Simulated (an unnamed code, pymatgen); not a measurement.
## AlPd₄: calculated diffraction lines

```cif
data_sample
_cell_length_a 2.82500
_cell_length_b 2.82500
_cell_length_c 32.11208
_cell_angle_alpha 90.0000
_cell_angle_beta 90.0000
_cell_angle_gamma 120.0000
_space_group_name_H-M_alt 'R-3m'
_space_group_IT_number 166
loop_
_space_group_symop_operation_xyz
  'x,y,z'
  '-x,-y,-z'
  '-y,x-y,z'
  'y,-x+y,-z'
  '-x+y,-x,z'
  'x-y,x,-z'
  'y,x,-z'
  '-y,-x,z'
  'x-y,-y,-z'
  '-x+y,y,z'
  '-x,-x+y,-z'
  'x,x-y,z'
  'x+666667/1000000,y+333333/1000000,z+333333/1000000'
  '-x+666667/1000000,-y+333333/1000000,-z+333333/1000000'
  '-y+666667/1000000,x-y+333333/1000000,z+333333/1000000'
  'y+666667/1000000,-x+y+333333/1000000,-z+333333/1000000'
  '-x+y+666667/1000000,-x+333333/1000000,z+333333/1000000'
  'x-y+666667/1000000,x+333333/1000000,-z+333333/1000000'
  'y+666667/1000000,x+333333/1000000,-z+333333/1000000'
  '-y+666667/1000000,-x+333333/1000000,z+333333/1000000'
  'x-y+666667/1000000,-y+333333/1000000,-z+333333/1000000'
  '-x+y+666667/1000000,y+333333/1000000,z+333333/1000000'
  '-x+666667/1000000,-x+y+333333/1000000,-z+333333/1000000'
  'x+666667/1000000,x-y+333333/1000000,z+333333/1000000'
  'x+333333/1000000,y+666667/1000000,z+666667/1000000'
  '-x+333333/1000000,-y+666667/1000000,-z+666667/1000000'
  '-y+333333/1000000,x-y+666667/1000000,z+666667/1000000'
  'y+333333/1000000,-x+y+666667/1000000,-z+666667/1000000'
  '-x+y+333333/1000000,-x+666667/1000000,z+666667/1000000'
  'x-y+333333/1000000,x+666667/1000000,-z+666667/1000000'
  'y+333333/1000000,x+666667/1000000,-z+666667/1000000'
  '-y+333333/1000000,-x+666667/1000000,z+666667/1000000'
  'x-y+333333/1000000,-y+666667/1000000,-z+666667/1000000'
  '-x+y+333333/1000000,y+666667/1000000,z+666667/1000000'
  '-x+333333/1000000,-x+y+666667/1000000,-z+666667/1000000'
  'x+333333/1000000,x-y+666667/1000000,z+666667/1000000'
loop_
_atom_site_label
_atom_site_type_symbol
_atom_site_fract_x
_atom_site_fract_y
_atom_site_fract_z
_atom_site_occupancy
  Pd1 Pd 0.666667 0.333333 0.72645 1
  Pd2 Pd 0.000000 0.000000 0.79816 1
  Al1 Al 0.000000 0.000000 0.000000 1
```

The structure is made up (other elements in a known structure type) and was relaxed with DFT (r2SCAN) in that symmetry; it need not be stable.

Predict the lines for neutrons of λ = 2.0775 Å, 0° to 115° (lines of intensity 1 or more), with isotropic B of 0.4 Å² (Pd) and 0.55 Å² (Al).

```csv
2θ (°),d (Å),I,hkl
33.851,3.5680,1.1,009
45.682,2.6760,5.5,0 0 12
50.870,2.4186,2.0,012
52.701,2.3403,1.3,104
54.046,2.2863,100.0,015
57.526,2.1587,5.4,107
58.053,2.1408,24.8,0 0 15
64.521,1.9461,70.3,1 0 10
71.219,1.7840,1.1,0 0 18
73.394,1.7382,1.4,1 0 13
88.014,1.4952,10.4,0 1 17
94.682,1.4125,48.1,110
101.399,1.3423,32.0,0 1 20
104.545,1.3133,1.4,119
111.927,1.2535,13.1,1 0 22
112.518,1.2492,10.9,1 1 12
```

The strongest lines are 015 at 54.05°, 1 0 10 at 64.52° and 110 at 94.68°. Calculated with pymatgen: kinematic powder neutron diffraction, constant wavelength, bound coherent scattering lengths of natural elements, Lorentz factor 1/(sin² θ cos θ), nuclear scattering alone. In this Laue class inequivalent planes fall at the same angle; a line is named by one strong member, which may differ between radiations.

Intensity goes as |F|² × multiplicity × Lorentz factor, with F = Σ b exp(−B s²) × Σ exp 2πi(hx + ky + lz) over the elements, s = sin θ/λ (b in fm):

| hkl | s (Å⁻¹) | Pd: b·T × phase sum | Al: b·T × phase sum | abs F | m | L | I |
| --- | --- | --- | --- | --- | --- | --- | --- |
| 015 | 0.219 | 5.80 × (11.85) | 3.36 × (3.00) | 78.8 | 6 | 5.4 | 100.0 |
| 119 | 0.381 | 5.58 × (-3.39) | 3.18 × (3.00) | 9.4 | 12 | 2.6 | 1.4 |
| 104 | 0.214 | 5.80 × (-3.27) | 3.36 × (3.00) | 8.9 | 6 | 5.7 | 1.3 |

For 015, |F| is 99 % of what all atoms in phase would give; for 104 it is 11 %.

Run times and hardware (AlPd4), all on 4 threads of Arm Neoverse V2, shared host:

| program | run | level | atoms | k-mesh | cutoff | wall time |
| --- | --- | --- | --- | --- | --- | --- |
| pymatgen | neutron powder pattern | – | – | – | – | 1.2 s |
| unnamed code | cell relaxation | r2SCAN | 5 | 11×11×11 | 500 eV | 75 s |

[Logs are printed without paths, hosts, clocks, repeated set-up lines and the standing remarks that a program may print on its own settings, such as how far it seeks lower states.]

[A formula made up here can match a known compound.]
